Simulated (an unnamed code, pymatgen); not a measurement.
**An unknown phase: cell and symmetry from its lines**

The list is the powder pattern of one crystalline phase, taken with X-rays of λ = 0.5 Å. Its formula is CdGa2. Its calculated density is 7.07 g/cm³.

Simulated with pymatgen: kinematic powder X-ray diffraction, neutral independent atoms without anomalous dispersion, Lorentz-polarisation factor of an unpolarised beam without monochromator; no thermal factor. Listed are lines of intensity 0.1 or more between 1° and 20°, the first 20.

```
2θ (°)   d (Å)      I
 5.430  5.2781    2.3
 7.699  3.7236    1.1
 8.071  3.5522    0.1
10.742  2.6709   97.4
10.872  2.6391   18.1
11.164  2.5702  100.0
11.641  2.4652   17.9
12.657  2.2681   38.8
12.864  2.2317   25.8
13.595  2.1121   39.2
14.571  1.9713   14.0
14.649  1.9609    0.4
15.205  1.8897   19.6
15.706  1.8298    0.9
16.183  1.7761    5.6
16.338  1.7594   14.7
16.594  1.7325    4.9
16.679  1.7237    0.3
17.440  1.6490    9.7
17.762  1.6194    1.4
```

Find the lattice, the cell and the symmetry.

A cell with orthorhombic axes accounts for every line: 1/d² = h²/a² + k²/b² + l²/c². Least squares over the listed lines gives 1/a² = 0.056040, 1/b² = 0.019813 and 1/c² = 0.016083 Å⁻².

| 2θ (°) | 1/d² obs | hkl | 1/d² calc |
| --- | --- | --- | --- |
| 5.430 | 0.03590 | 011 | 0.03590 |
| 7.699 | 0.07212 | 101 | 0.07212 |
| 8.071 | 0.07924 | 020 | 0.07925 |
| 10.742 | 0.14019 | 112 | 0.14018 |
| 10.872 | 0.14359 | 022 | 0.14358 |
| 11.164 | 0.15138 | 121 | 0.15137 |
| 11.641 | 0.16455 | 013 | 0.16456 |
| 12.657 | 0.19441 | 031 | 0.19440 |
| 12.864 | 0.20079 | 103 | 0.20078 |
| 13.595 | 0.22415 | 200 | 0.22416 |
| 14.571 | 0.25731 | 004 | 0.25732 |
| 14.649 | 0.26005 | 211 | 0.26005 |
| 15.205 | 0.28005 | 123 | 0.28004 |
| 15.706 | 0.29869 | 132 | 0.29869 |
| 16.183 | 0.31699 | 040 | 0.31701 |
| 16.338 | 0.32305 | 033 | 0.32306 |
| 16.594 | 0.33318 | 114 | 0.33318 |
| 16.679 | 0.33658 | 024 | 0.33658 |
| 17.440 | 0.36775 | 222 | 0.36774 |
| 17.762 | 0.38134 | 042 | 0.38134 |

Cell: a = 4.2243 Å, b = 7.1044 Å, c = 7.8853 Å; volume 236.6 Å³. The axes may be named in another order, which changes the symbols below.

All indices obey h+k+l=2n, so the lattice is body-centred (I). Further conditions: hk0: k=2n (conditions on zones mark glide planes, those on rows screw axes). Absences alone leave I2mb, Im2a, Imma and Immb; intensities must choose among them.

Z = ρV/(1.6605 M) = 7.07 × 236.6/(1.6605 × 251.86) = 4.00, so Z = 4.

Structure used (CdGa2, Imma (no. 74)):

| site | atom | x | y | z |
| --- | --- | --- | --- | --- |
| 4e | Cd | 1/2 | 1/4 | 0.4151 |
| 8h | Ga | 0 | 0.9407 | 0.3466 |

A made-up structure: cell and coordinates come from a PBEsol relaxation of a made-up starting structure.

Run times and hardware (CdGa2), all on 4 threads of Intel Xeon 6975P-C (Granite Rapids), shared host:

| program | run | level | atoms | k-mesh | cutoff | wall time |
| --- | --- | --- | --- | --- | --- | --- |
| pymatgen | X-ray powder pattern | – | – | – | – | 1.5 s |
| unnamed code | cell relaxation | PBEsol | 6 | 7×7×7 | 420 eV | 52 s |

[Logs are printed without paths, hosts, clocks, repeated set-up lines and the standing remarks that a program may print on its own settings, such as how far it seeks lower states.]

[A formula made up here can match a known compound.]
